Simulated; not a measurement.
## 1 ML Ni on Au(001), 1 substrate layers: parallel and opposed starts

Wanted: the moments of 1 ML Ni on Au(001), 1 substrate layers and the energy of each order that was tried.

Main program and level: unnamed code; PBE; plane-wave spin-polarised DFT, collinear, PAW, self-consistent single point; PAW set soft_1.

In doubt: warnings of the run leave room for a lower electronic state (step 4), so energies may not be the lowest and differences between runs may mislead.

## Step 1: Starting point

The cell holds 2 atoms: 1 Au and 1 Ni. Its edges and angles: a = 2.878 Å, b = 2.878 Å, c = 15.742 Å, α = 90.0°, β = 90.0°, γ = 90.0°. pseudomorphic film on the measured substrate lattice, hard-sphere layer spacings, unrelaxed, 14 A of vacuum. Vacuum lies along c.

## Step 2: Order 1, typed as ferro +

The density is converged from the given moments; the state reached depends on that start.

All moments start parallel, the simplest order.

The input, input.yaml:

```yaml
crystal:
  lattice:
    - [2.877925, 0.0, 0.0]
    - [0.0, 2.877925, 0.0]
    - [0.0, 0.0, 15.742301]
  atoms:
    - { symbol: Au, position: [0.0, 0.0, 0.444662] }
    - { symbol: Ni, position: [0.5, 0.5, 0.555338], spin: 1.0 }
magnetization:
  spin_polarized: true
kpoints:
  mp_grid: { grid: [12, 12, 1] }
hamiltonian:
  xc: pbe
  pseudopotentials: { kind: paw, paw: { folder: soft_1 } }
scf:
  occupations: { method: fermi_dirac, width: 0.15 }
checkpoint:
  write: ground.run
  compress: false
  write_wavefunctions: false
  write_every: 100000
output:
  write_density: true
  write_potential: true
  elf: true
  volumetric_format: npy
```

On the command line:

```
$ dft run input.yaml --threads 4 --pin off --max-ram 8192MiB --backend cpu --events-out ev --progress --plain --runs-dir out
```

Numbers of over 12 decimals in the logs are rounded to 6 here.

Log:

```text
band count auto-derived: 24 (N_el = 37.0; filled up to band 19; 23 by the electrons, moments and atoms)
Engine: dft, aarch64-unknown-linux-gnu
Pseudopotentials: kind: paw
Pseudopotential: Au, paw, valence charge 19, recommended cutoff 420 eV (normal), soft_1/Au.paw
Pseudopotential: Ni, paw, valence charge 18, recommended cutoff 420 eV (normal), soft_1/Ni.paw
Functional definition: PBE
  parameter kappa = 0.804
  parameter beta = 0.066725
  exchange = pbe_x(kappa = kappa, mu = beta*pi^2/3)
  correlation = pbe_c(beta = beta)
Crystal: 2 atoms, lattice volume = 130.385 Å³
Basis set: ecut = 420 eV, 2537 PW (Γ)
Bands: 24, of which v1, the nominal top of the filled ones, is band 19 counted from 1 (18 counted from 0)
Symmetry: 8 space group operations
Space group: P4mm (ITA 99), of the structure as read, at distance tolerance 5.1e-5 Å
Magnetic group: BNS 99.163 (UNI 823), of the structure as read, at distance tolerance 5.1e-5 Å
k-points: 28 of 144
Non-local potential: Au, projectors of the file, l = 0: 3, l = 1: 2, l = 2: 2, l = 3: 1
Non-local potential: Ni, projectors of the file, l = 0: 3, l = 1: 2, l = 2: 3, l = 3: 1
PAW form: soft (Blöchl's): semilocal exchange-correlation on the pseudo side does not see the compensation charge
PAW one-centre angular grid: Au, 590 points (default); XC on 64 Gauss nodes
PAW one-centre angular grid: Ni, 590 points (default); XC on 64 Gauss nodes
Initial density: superposition of atomic densities (neutral atoms: chi_scale 0, normalization atom)
Starting moments: Σ|m| = 1 μB on 1 of 2 sites
Initial wavefunctions: pseudopotential atomic-orbital guess
Functional: x = pbe(κ = 0.804, μ = 0.219515), c = pbe(β = 0.066725)
SCF iter   1: F=—  HF=-18988.183786 eV  |F-HF|=—  |Δ(HF+E_count)|=         —  Δρ=4.02e-2 (↑2.43e-2 ↓4.02e-2)  dr2=8.48e0  dr2_m=1.08e-1  M=0.743 μB ∫|m|=0.780 μB  β_m=0.30  ethr=3.10e-3  ⟨swp⟩=6.8  Hψ=6575  notcnv=0
Mixer restart at iter 1: flushing history
preconditioner: auto → LDOS  [metal: Δε(μ)=0.008 eV  Ē_g=7.222 eV  σ=0.150 eV  W_gap=0.01  n_scr=14 (ndim 8)  ℏωp=14.9 eV  f_vac=0.662  D(μ)=3.76/eV (n_scr^D=22)]
spin=Collinear: LDOS preconditioning applied to the charge; magnetization (m = ρ↑ − ρ↓) channel mixes plain (no charge-response kernel on spin).
SCF iter   2: F=—  HF=-18988.364642 eV  |F-HF|=—  |Δ(HF+E_count)|=   1.81e-1  Δρ=2.02e-2 (↑1.69e-2 ↓2.02e-2)  dr2=2.95e0  dr2_m=4.98e-3  M=0.829 μB ∫|m|=0.881 μB  β_m=0.45  ethr=3.10e-3  ⟨swp⟩=2.5  Hψ=2508  notcnv=0
SCF iter   3: F=—  HF=-18989.006415 eV  |F-HF|=—  |Δ(HF+E_count)|=   6.42e-1  Δρ=3.27e-3 (↑3.27e-3 ↓3.07e-3)  dr2=1.26e-1  dr2_m=5.78e-4  M=0.856 μB ∫|m|=0.934 μB  β_m=0.55  ethr=3.10e-3  ⟨swp⟩=2.6  Hψ=2533  notcnv=0
SCF iter   4: F=—  HF=-18989.181802 eV  |F-HF|=—  |Δ(HF+E_count)|=   1.75e-1  Δρ=5.01e-3 (↑1.06e-3 ↓5.01e-3)  dr2=2.87e-2  dr2_m=7.19e-3  M=0.789 μB ∫|m|=0.873 μB  β_m=0.65  ethr=3.41e-4  ⟨swp⟩=2.2  Hψ=2350  notcnv=0
SCF iter   5: F=—  HF=-18989.218673 eV  |F-HF|=—  |Δ(HF+E_count)|=   3.69e-2  Δρ=2.58e-3 (↑2.58e-3 ↓1.14e-3)  dr2=2.18e-3  dr2_m=3.68e-3  M=0.777 μB ∫|m|=0.864 μB  β_m=0.75  ethr=7.77e-5  ⟨swp⟩=2.3  Hψ=2511  notcnv=0
SCF iter   6: F=—  HF=-18989.223140 eV  |F-HF|=—  |Δ(HF+E_count)|=   4.47e-3  Δρ=1.28e-3 (↑1.20e-3 ↓1.28e-3)  dr2=8.30e-4  dr2_m=1.65e-3  M=0.753 μB ∫|m|=0.838 μB  β_m=0.87  ethr=5.90e-6  ⟨swp⟩=2.5  Hψ=2991  notcnv=0
SCF iter   7: F=—  HF=-18989.223539 eV  |F-HF|=—  |Δ(HF+E_count)|=   3.99e-4  Δρ=3.71e-4 (↑3.15e-4 ↓3.71e-4)  dr2=4.61e-4  dr2_m=5.85e-6  M=0.742 μB ∫|m|=0.825 μB  β_m=0.80  ethr=2.24e-6  ⟨swp⟩=2.2  Hψ=2623  notcnv=0
SCF iter   8: F=—  HF=-18989.223486 eV  |F-HF|=—  |Δ(HF+E_count)|=   5.31e-5  Δρ=7.84e-5 (↑6.77e-5 ↓7.84e-5)  dr2=5.14e-5  dr2_m=8.96e-7  M=0.741 μB ∫|m|=0.823 μB  β_m=0.75  ethr=1.25e-6  ⟨swp⟩=2.0  Hψ=1950  notcnv=0
SCF iter   9: F=—  HF=-18989.223492 eV  |F-HF|=—  |Δ(HF+E_count)|=   5.62e-6  Δρ=2.30e-5 (↑1.56e-5 ↓2.30e-5)  dr2=3.22e-6  dr2_m=1.70e-7  M=0.743 μB ∫|m|=0.824 μB  β_m=0.81  ethr=1.39e-7  ⟨swp⟩=1.5  Hψ=1525  notcnv=0
SCF iter  10: F=—  HF=-18989.223493 eV  |F-HF|=—  |Δ(HF+E_count)|=   1.04e-6  Δρ=7.17e-6 (↑3.52e-6 ↓7.17e-6)  dr2=1.16e-7  dr2_m=2.15e-8  M=0.743 μB ∫|m|=0.825 μB  β_m=0.87  ethr=8.71e-9  ⟨swp⟩=1.9  Hψ=1739  notcnv=0
SCF iter  11: F=—  HF=-18989.223493 eV  |F-HF|=—  |Δ(HF+E_count)|=   1.95e-7  Δρ=2.78e-6 (↑2.71e-6 ↓2.78e-6)  dr2=5.63e-8  dr2_m=4.49e-9  M=0.743 μB ∫|m|=0.825 μB  β_m=0.82  ethr=3.13e-10  ⟨swp⟩=2.6  Hψ=2401  notcnv=0
SCF iter  12: F=-18989.223493 eV  HF=-18989.223493 eV  |F-HF|=7.21e-9  |Δ(HF+E_count)|=   3.98e-9  Δρ=1.99e-6 (↑1.61e-6 ↓1.99e-6)  dr2=8.27e-9  dr2_m=7.24e-10  M=0.743 μB ∫|m|=0.825 μB  ethr=1.52e-10  ⟨swp⟩=2.5  Hψ=4730  notcnv=0
SCF 1 converged in 12 iterations: F = -18989.223493 eV  dr2 = 8.27e-9
  greatest PAW one-centre occupation: 1.001 electrons in one spin orbital (limit 2), on the Ni atom at site 1 (counted from 0), in its partial waves of l = 1
WARN: The output density's exchange-correlation potential varies sharply where the density is thin. Do not read a vacuum level from v_tot or v_xc, or from such a field of the output density. On a cell that repeats whose density bears no net charge and no dipole along the vacuum's axis use v_es (v_loc + v_h of the components); under efield.dipole_correction with no amplitude use v_es + v_field, which holds any externa [...]
SCF converged after 12 iterations
Magnetization: 0.7433 μB (18.8717 up, 18.1283 down)
Absolute magnetization: 0.8251 μB (∫|ρ↑−ρ↓|, with the PAW one-centre terms)
Spin contamination: 0.0209 ħ² per cell (⟨S²⟩ above its minimum at these occupations)
Per-site moments (μB) at R_I (Å): [(0.022871, 1.105070), (0.752622, 1.105070)]
Free energy (F): -18989.223493 eV
Harris-Foulkes:  -18989.223493 eV  (|F-HF|=7.21e-9)
Internal energy: -18988.971412 eV  (E = F + TS)
E sigma→0 (E₀):  -18989.097453 eV
Entropy (-TS):   -0.252080 eV (-126.040 meV/atom)
Fermi energy:    0.378008 eV
--- Per-component energies (eV) ---
  E_band       = -1170.275100
  E_kinetic    = 912.524688
  E_local      = -29708.883796  (includes V_loc(G=0)·N_el)
  E_nonlocal   = -14.617033
  E_hartree    = 14523.822838
  E_xc         = -323.588927
  E_vxc        = -400.724111  (∫ρ·V_xc dr)
  E_paw        = -11394.350950  (= ΣΔE_a)
  E_vpaw       = -1006.228306  (= ΣTr[D̂ρ^β])
  E_aug_tail   = 0.002458  (compensation charges beyond the density's cutoff)
  E_ewald      = 7016.119309
  E_smearing   = -0.252080  (= −TS)
  E_closure    = 0.000000  (closes the sum)
  Σ components = -18989.223493   (vs F -18989.223493, Δ=0.00e0)
--- Band table (eV; the first three rows and the last of 56) ---
  k-point 0 ↑: bands = [... 15 lower, -1.2588, -0.5440, -0.4668, -0.4668, -0.3891, 2.4600, 5.1850, 5.3002, ... 1 higher]
  k-point 1 ↑: bands = [... 15 lower, -1.1678, -0.5712, -0.4483, -0.4345, -0.4071, 2.6812, 5.3139, 5.4260, ... 1 higher]
  k-point 2 ↑: bands = [... 15 lower, -1.0278, -0.7534, -0.4705, -0.3941, -0.1146, 3.2515, 5.6925, 5.8060, ... 1 higher]
  k-point 27 ↓: bands = [... 15 lower, -0.2468, 0.2473, 0.6218, 3.7679, 3.7679, 6.2450, 7.3328, 8.7170, ... 1 higher]
```

Elapsed: 6.1 s, on 4 threads of Arm Neoverse V2, shared host; peak memory 0.51 GiB.

Site moment by atom:

| atom | site moment (μB) |
| --- | --- |
| Au1 | 0.023 |
| Ni2 | 0.753 |

The run ends ferromagnetic, with moments up to 0.753 μB.

Spin density in the ca plane at fractional y = 0.000, with atoms of Au within 0.2 Å of it.

Values in units of 1e-3 e/Å³, 5 rows by 16 columns, each cell a mean:
```
 0.0  0.0  0.0  0.0  0.0 -0.2  3.8  6.5 -1.9 -3.2 -1.2 -0.2  0.0  0.0  0.0  0.0
 0.0  0.0  0.0  0.0  0.0  0.0  0.8 -0.4 -3.2 -3.7 -1.2 -0.2  0.0  0.0  0.0  0.0
 0.0  0.0  0.0  0.0  0.0  0.0 -0.2 -1.8 -3.5 -4.1 -1.2 -0.1  0.0  0.0  0.0  0.0
 0.0  0.0  0.0  0.0  0.0  0.0  2.2  1.9 -2.8 -3.4 -1.2 -0.2  0.0  0.0  0.0  0.0
 0.0  0.0  0.0  0.0  0.0 -0.3  2.3  5.5 -1.8 -3.1 -1.2 -0.2  0.0  0.0  0.0  0.0
```
Columns run along c (15.7 Å), rows up along a (2.9 Å). Atoms in or near the plane, at fractional coordinates: Au at (0.44, 0.00).

Valence density in the ca plane at fractional y = 0.000, with atoms of Au within 0.2 Å of it. It is the smooth field of the valence electrons, not physical close to the nuclei.

Values in units of 1e0 e/Å³, 5 rows by 16 columns, each cell a mean:
```
0.0 0.0 0.0 0.0 0.0 0.1 3.2 6.9 0.5 0.1 0.0 0.0 0.0 0.0 0.0 0.0
0.0 0.0 0.0 0.0 0.0 0.0 0.5 1.0 0.2 0.1 0.0 0.0 0.0 0.0 0.0 0.0
0.0 0.0 0.0 0.0 0.0 0.0 0.2 0.3 0.2 0.1 0.0 0.0 0.0 0.0 0.0 0.0
0.0 0.0 0.0 0.0 0.0 0.0 1.1 2.2 0.3 0.1 0.0 0.0 0.0 0.0 0.0 0.0
0.0 0.0 0.0 0.0 0.0 0.1 4.2 9.1 0.6 0.1 0.0 0.0 0.0 0.0 0.0 0.0
```
Columns run along c (15.7 Å), rows up along a (2.9 Å). Atoms in or near the plane, at fractional coordinates: Au at (0.44, 0.00).

ELF in the ca plane at fractional y = 0.000, with atoms of Au within 0.2 Å of it. It is the smooth field of the valence electrons, not physical close to the nuclei.

Ten even steps from '0' (0.00) to '9' (0.78), each cell a mean:
```
00000000000000123568864322221100000000000000
00000000000000123456653322221100000000000000
00000000000000112334433222222100000000000000
00000000000000012233322223322100000000000000
00000000000000012233333223222100000000000000
00000000000000123345543322222100000000000000
00000000000000123567754322221100000000000000
00000000000000124579965322211100000000000000
```
Columns run along c (15.7 Å), rows up along a (2.9 Å). Atoms in or near the plane, at fractional coordinates: Au at (0.44, 0.00).

## Step 3: Start 2: antiferro q=(1/2,1/2,0) +−

Wavevectors q are in fractions of the reciprocal vectors of the first cell as typed.

Now an order with opposed moments, at the same cutoff and smearing.

The cell is doubled to 4 atoms to hold this order.

input.yaml, the sections that differ from step 2:

```yaml
crystal:
  lattice:
    - [5.75585, 0.0, 0.0]
    - [2.877925, 2.877925, 0.0]
    - [0.0, 0.0, 15.742301]
  atoms:
    - { symbol: Au, position: [0.0, 0.0, 0.444662] }
    - { symbol: Au, position: [0.5, 0.0, 0.444662] }
    - { symbol: Ni, position: [0.0, 0.5, 0.555338], spin: 1.0 }
    - { symbol: Ni, position: [0.5, 0.5, 0.555338], spin: -1.0 }
kpoints:
  mp_grid: { grid: [6, 12, 1] }
# magnetization, hamiltonian, scf, checkpoint: as in step 2
# output: removed
```

Log:

```text
[...]
Crystal: 4 atoms, lattice volume = 260.770 Å³
Basis set: ecut = 420 eV, 5093 PW (Γ)
Bands: 48, of which v1, the nominal top of the filled ones, is band 37 counted from 1 (36 counted from 0)
Symmetry: 8 space group operations
[...]
k-points: 16 of 72
[...]
Starting moments: Σ|m| = 2 μB on 2 of 4 sites
Starting magnetic order: antiferromagnet; a translation exchanges its spin sublattices: spin-degenerate at every k-point
[...]
SCF iter   1: F=—  HF=-37976.258106 eV  |F-HF|=—  |Δ(HF+E_count)|=         —  Δρ=3.64e-2 (↑3.64e-2 ↓3.64e-2)  dr2=1.71e1  dr2_m=6.91e-1  M=0.000 μB ∫|m|=1.194 μB  β_m=0.30  ethr=3.10e-3  ⟨swp⟩=8.0  Hψ=3469  notcnv=0  defer=14
[...]
SCF iter  13: F=-37978.391238 eV  HF=-37978.391238 eV  |F-HF|=9.24e-10  |Δ(HF+E_count)|=   9.00e-9  Δρ=7.64e-7 (↑7.64e-7 ↓7.64e-7)  dr2=3.25e-9  dr2_m=4.07e-10  M=0.000 μB ∫|m|=0.994 μB  ethr=3.59e-11  ⟨swp⟩=1.1  Hψ=1771  notcnv=0
SCF 1 converged in 13 iterations: F = -37978.391238 eV  dr2 = 3.25e-9
[...]
Starting moments: Σ|m| = 2 μB on 2 of 4 sites; this step starts from the density that it was given
[...]
the translation (0.5, 0, 0) carries every atom to within crystal.symmetry.tolerance of an atom of its element with the starting moment reversed, but both spin channels are solved: the run starts from a saved state that isn't shown to keep it, or this solve from the single point that its walk made first
iter 1 solved again at ethr=4.23e-12 eV; its pass at ethr=1.35e-6 eV (dr2=3.13e-9 eV) is discarded
[...]
SCF iter   8: F=-37978.446992 eV  HF=-37978.446992 eV  |F-HF|=1.83e-9  |Δ(HF+E_count)|=  3.57e-10  Δρ=7.65e-7 (↑7.65e-7 ↓1.68e-7)  dr2=2.04e-9  dr2_m=2.45e-10  M=-1.487 μB ∫|m|=1.649 μB  ethr=2.79e-12  ⟨swp⟩=1.1  Hψ=5007  notcnv=0
SCF 2 converged in 8 iterations: F = -37978.446992 eV  dr2 = 2.04e-9
[...]
SCF iter   4: F=—  HF=-37978.446992 eV  |F-HF|=—  |Δ(HF+E_count)|=   1.17e-4  Δρ=4.68e-5 (↑4.68e-5 ↓1.60e-5)  dr2=1.06e-5  dr2_m=6.72e-7  M=-1.487 μB ∫|m|=1.649 μB  ethr=7.50e-7  ⟨swp⟩=1.0  Hψ=3456  notcnv=0
this SCF's setup event announced max_iter 4: a cap that the engine derives, which gives way to 179 iterations because this look along open shells stands lower than the state that it set out from. From here on the SCF can send more iterations than it announced.
SCF iter   5: F=—  HF=-37978.446992 eV  |F-HF|=—  |Δ(HF+E_count)|=   4.33e-7  Δρ=3.67e-5 (↑3.67e-5 ↓1.18e-5)  dr2=4.96e-6  dr2_m=4.64e-7  M=-1.486 μB ∫|m|=1.649 μB  ethr=1.77e-8  ⟨swp⟩=1.4  Hψ=3499  notcnv=0
[...]
SCF iter   8: F=-37978.446992 eV  HF=-37978.446992 eV  |F-HF|=4.26e-9  |Δ(HF+E_count)|=  1.60e-10  Δρ=6.94e-7 (↑6.94e-7 ↓6.54e-7)  dr2=4.31e-9  dr2_m=1.46e-10  M=-1.487 μB ∫|m|=1.649 μB  ethr=5.19e-12  ⟨swp⟩=1.1  Hψ=4744  notcnv=0
SCF 3 converged in 8 iterations: F = -37978.446992 eV  dr2 = 4.31e-9
[...]
SCF iter   2: F=-37978.446992 eV  HF=-37978.446992 eV  |F-HF|=1.45e-9  |Δ(HF+E_count)|=  8.22e-10  Δρ=6.26e-7 (↑6.26e-7 ↓2.11e-7)  dr2=1.96e-9  dr2_m=2.30e-10  M=-1.487 μB ∫|m|=1.649 μB  ethr=5.79e-12  ⟨swp⟩=6.4  Hψ=4001  notcnv=0
SCF 4 converged in 2 iterations: F = -37978.446992 eV  dr2 = 1.96e-9
WARN: the starting moments were not kept: 1 of 2 ended reversed and 1 kept their direction, counting a site from 0.1 of the cell's largest site moment. The largest reversed, site 2 (counted from 0, in the order of the report's site_moments_mub), started with +1.0 μB and closes at -7.5e-1 μB in its sphere. The starting moments cancel, and the net magnetisation is 1.5e0 μB in size, over 0.1 of its absolute magnetisatio [...]
SCF converged after 2 iterations
Magnetization: -1.4867 μB (36.2567 up, 37.7433 down)
Absolute magnetization: 1.6500 μB (∫|ρ↑−ρ↓|, with the PAW one-centre terms)
[...]
Per-site moments (μB) at R_I (Å): [(-0.022870, 1.105070), (-0.022870, 1.105070), (-0.752594, 1.105070), (-0.752609, 1.105070)]
Free energy (F): -37978.446992 eV
[...]
Internal energy: -37977.942823 eV  (E = F + TS)
E sigma→0 (E₀):  -37978.194907 eV
Entropy (-TS):   -0.504169 eV (-126.042 meV/atom)
Fermi energy:    0.377993 eV
[...]
--- Band table (eV; the first three rows and the last of 32) ---
  k-point 0 ↑: bands = [... 33 lower, 0.2474, 0.2678, 0.2678, 0.3914, 0.6218, 2.4808, 3.7679, 3.7679, ... 7 higher]
  k-point 1 ↑: bands = [... 33 lower, 0.1924, 0.2237, 0.2835, 0.3700, 0.5222, 2.7154, 3.1960, 3.4517, ... 7 higher]
  k-point 2 ↑: bands = [... 33 lower, 0.1154, 0.2500, 0.2898, 0.2911, 0.3422, 2.4751, 2.8440, 3.3012, ... 7 higher]
  k-point 15 ↓: bands = [... 33 lower, -0.6982, -0.5882, -0.5882, -0.4628, -0.4628, 1.7793, 1.7793, 5.4144, ... 7 higher]
```

It took 1.8 min on 4 threads; peak memory 1.2 GiB; 7.1 min of CPU time.

Site moment by atom:

| atom | site moment (μB) |
| --- | --- |
| Au1 | -0.023 |
| Au2 | -0.023 |
| Ni3 | -0.753 |
| Ni4 | -0.753 |

The run ends ferromagnetic, with moments up to 0.753 μB; some typed moments turned over.

## Step 4: Start 3: antiferro q=(0,1/2,0) +−

The density is converged from the given moments; the state reached depends on that start.

The cell is doubled to 4 atoms to hold this order.

This run holds the same structure in another cell (a 5.756 → 2.878 Å, b 4.070 → 5.756 Å, γ 45.0 → 90.0°).

input.yaml, the sections that differ from step 3:

```yaml
crystal:
  lattice:
    - [2.877925, 0.0, 0.0]
    - [0.0, 5.75585, 0.0]
    - [0.0, 0.0, 15.742301]
  atoms:
    - { symbol: Au, position: [0.0, 0.0, 0.444662] }
    - { symbol: Au, position: [0.0, 0.5, 0.444662] }
    - { symbol: Ni, position: [0.5, 0.25, 0.555338], spin: 1.0 }
    - { symbol: Ni, position: [0.5, 0.75, 0.555338], spin: -1.0 }
kpoints:
  mp_grid: { grid: [12, 6, 1] }
# magnetization, hamiltonian, scf, checkpoint: as in step 3
```

Log:

```text
[...]
Crystal: 4 atoms, lattice volume = 260.770 Å³
Basis set: ecut = 420 eV, 5111 PW (Γ)
Bands: 48, of which v1, the nominal top of the filled ones, is band 37 counted from 1 (36 counted from 0)
Symmetry: 4 space group operations
[...]
k-points: 28 of 72
[...]
Starting moments: Σ|m| = 2 μB on 2 of 4 sites
[...]
Absolute magnetization: 1.3889 μB (∫|ρ↑−ρ↓|, with the PAW one-centre terms)
[...]
Per-site moments (μB) at R_I (Å): [(8.205233609464925e-17, 1.105070), (-1.2492463832360763e-16, 1.105070), (0.642659, 1.105070), (-0.642659, 1.105070)]
Free energy (F): -37978.411570 eV
[...]
Internal energy: -37977.871254 eV  (E = F + TS)
E sigma→0 (E₀):  -37978.141412 eV
Entropy (-TS):   -0.540316 eV (-135.079 meV/atom)
Fermi energy:    0.360819 eV
[...]
[key lines of the parts left out:]
SCF converged after 12 iterations
Magnetization: 0.0000 μB (37.0000 up, 37.0000 down)
```

It took 77 s on 4 threads; peak memory 1.6 GiB.

Site moment by atom:

| atom | site moment (μB) |
| --- | --- |
| Au1 | 0.000 |
| Au2 | 0.000 |
| Ni3 | 0.643 |
| Ni4 | -0.643 |

The run ends antiferromagnetic, with moments up to 0.643 μB, 8.85 meV an atom above the first run in free energy.

## Step 5: The states side by side

Lowest of the starts tried; no proof of the ground state; «order kept» is no where a typed moment turned over or fell under 0.15 μB. Ranking, by row:

| typed order | final state | order kept | energy over the lowest (meV an atom) | energy (meV a magnetic atom) | largest moment (μB) | net moment (μB a cell) | atoms |
| --- | --- | --- | --- | --- | --- | --- | --- |
| antiferro q=(1/2,1/2,0) +- | ferromagnetic | no | 0 | 0 | 0.753 | -1.487 | 4 |
| ferro + | ferromagnetic | yes | 0.001 | 0.003 | 0.753 | 0.743 | 2 |
| antiferro q=(0,1/2,0) +- | antiferromagnetic | yes | 8.855 | 17.71 | 0.643 | 0 | 4 |

## Step 6: Outcome

| Item | Value |
| --- | --- |
| lowest state found | ferromagnetic (typed antiferro q=(1/2,1/2,0) +−) |
| largest site moment in that state | 0.753 μB |
| net moment a cell in that state | -1.49 μB |
| next state | antiferromagnetic, 17.7 meV a magnetic atom higher |

**Reading.** Of the runs that finished, the ferromagnetic state from the start «antiferro q=(1/2,1/2,0) +−» lies lowest, with moments up to 0.753 μB, 18 meV a magnetic atom below the next, an antiferromagnetic state. 1 of 3 starts lost or turned typed moments, so their energies belong to the state reached, not the one typed. These are free energies at a smearing of 0.15 eV; extrapolated to zero width the step to the next state is 26.7 meV a magnetic atom.

Caveats: Only free energies at a smearing of 0.15 eV are compared; with states at the Fermi level the differences shift at zero width. Only 2 distinct end states were reached, which is no proof of the ground state: further patterns and wavevectors are not in the ranking.

[Logs and program files are shortened in this print: banners, set-up blocks, solver, clock and traceback lines can be left out without a mark of their own.]

[Logs are printed without paths, hosts, clocks, repeated set-up lines and the standing remarks that a program may print on its own settings, such as how far it seeks lower states.]

[Hosts, paths, dates, database ids (printed as entryN), source tags and the programs' standing remarks are cut or masked in the printed files.]

[Where a cell is said to come from a database of computed structures, the database is the Materials Project.]
